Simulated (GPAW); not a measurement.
Computed results, one entry a study.

```
STM contrast on 1T-IrSeTe monolayer
1.0
     3.81203    0.00000    0.00000
    -1.90601    3.30131    0.00000
     0.00000    0.00000   20.70740
Te Ir Se
1 1 1
Direct
  0.66667 0.33333 0.43463
  0.00000 0.00000 0.50841
  0.33333 0.66667 0.56537
# method: GPAW, PAW setups; slab in vacuum (and 1 further level or step)
# program: GPAW 26.7.0
# settings of one run: mode pw, cutoff 400 eV, PBE, k mesh (9, 9), fermi-dirac smearing, smearing width 0.05 eV, nbands 160, dipole on, probe 6.8 Å, height 4 Å, vac 9 Å, STM (-1.5, 2) V
# cost: 3 runs, 11 min in all on 1 thread of Arm Neoverse V1, shared host (the runs of this entry)
# notes: The images are of Tersoff-Hamann type: an s-wave tip, no tip-sample forces, heights closer than in a microscope. The relaxation of atoms and cell ran in a fully periodic cell without the dipole layer, so the atoms of this polar layer felt a small spurious field. The cell holds an odd number of electrons, so without spin polarisation it must come out metallic and without a moment, whatever its true state. The layer’s cell and atoms come from the relaxation; spin-orbit coupling and temperature are left out.
# work function, upper and lower face: 5.002 and 4.843 eV
# dipole along the normal: -0.0112 e Å
# corrugation at -1.5 V: 0.483 Å
# corrugation at 2 V: 0.134 Å
```

[Logs are printed without paths, hosts, clocks, repeated set-up lines and the standing remarks that a program may print on its own settings, such as how far it seeks lower states.]

[Hosts, paths, dates, database ids (printed as entryN), source tags and the programs' standing remarks are cut or masked in the printed files.]
